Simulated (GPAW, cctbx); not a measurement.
# What do these deviations say about the bonding?

BaTe, Fm-3m (no. 225), a = 7.0756 Å, b = 7.0756 Å, c = 7.0756 Å, α = 90.00°, β = 90.00°, γ = 90.00°.

| atom | mult. | x | y | z |
| --- | --- | --- | --- | --- |
| Ba1 | 4 | 0 | 0 | 0 |
| Te1 | 4 | 1/2 | 0 | 0 |

The structure was built from the rock-salt structure type, with a starting volume within about 10 % of a database entry's, and then relaxed; it need not be the stable form.

Absolute values of the static structure factors of the conventional cell from DFT (PBE, GPAW) against free spherical atoms, in electrons:

```
hkl  d (Å)  free atoms  crystal
111  4.085       11.84    11.29
020  3.538      375.55   376.59
022  2.502      345.07   344.74
131  2.133       11.30    11.72
222  2.042      323.23   322.57
040  1.769      306.18   306.13
133  1.623       10.04     9.99
042  1.582      292.21   292.05
242  1.444      280.39   280.24
333  1.362        9.60     9.47
```

**Question.** Which way does charge move, and which reflections show it best?

Project each element's phase sum on the total phase. At low angle |F| should rise if density moves to atoms that scatter in phase and fall if it moves to atoms that scatter against it.

| hkl | Ba in phase | Te in phase | change (e) | (%) |
| --- | --- | --- | --- | --- |
| 111 | +4.0 | -4.0 | -0.55 | -4.7 |
| 020 | +4.0 | +4.0 | +1.04 | +0.3 |
| 022 | +4.0 | +4.0 | -0.33 | -0.1 |
| 131 | +4.0 | -4.0 | +0.42 | +3.7 |
| 222 | +4.0 | +4.0 | -0.66 | -0.2 |
| 040 | +4.0 | +4.0 | -0.04 | 0.0 |
| 133 | +4.0 | -4.0 | -0.05 | -0.5 |
| 042 | +4.0 | +4.0 | -0.17 | -0.1 |

Low-angle reflections that set elements apart and change by more than 0.05 e: 111 and 131. The real-space density gives Voronoi charges Ba +0.26, Te -0.26 e. The signs that these charges predict hold for 111 and fail for 131, so the simple rule can't give the direction here. The reflections see the density near the nuclei and the atoms' change of size and shape; Voronoi cells count what crosses the midplanes.

Measured cost of the runs behind these results (BaTe), on shared hosts:

| program | run | level | atoms | k-mesh | cutoff | hardware | wall time |
| --- | --- | --- | --- | --- | --- | --- | --- |
| GPAW | relaxation | PBE | 2 | 5×5×5 | 570 eV | 4 MPI ranks of Arm Neoverse V2 | 4.1 s |
| GPAW | SCF and density | PBE | 2 | 6×6×6 | 450 eV | 4 MPI ranks of Arm Neoverse V2 | 4.2 s |
| cctbx | structure factors | – | – | – | – | 1 thread of Arm Neoverse V2 | 0.25 s |

Each time is that of one step. Some steps read the files of earlier runs, which need not all be listed here.

[Outputs are excerpts: Python notices, other lines and further rows are left out; steps that failed or that the build refused (PBEsol, TPSS) are not shown.]

[Logs are printed without paths, hosts, clocks, repeated set-up lines and the standing remarks that a program may print on its own settings, such as how far it seeks lower states.]
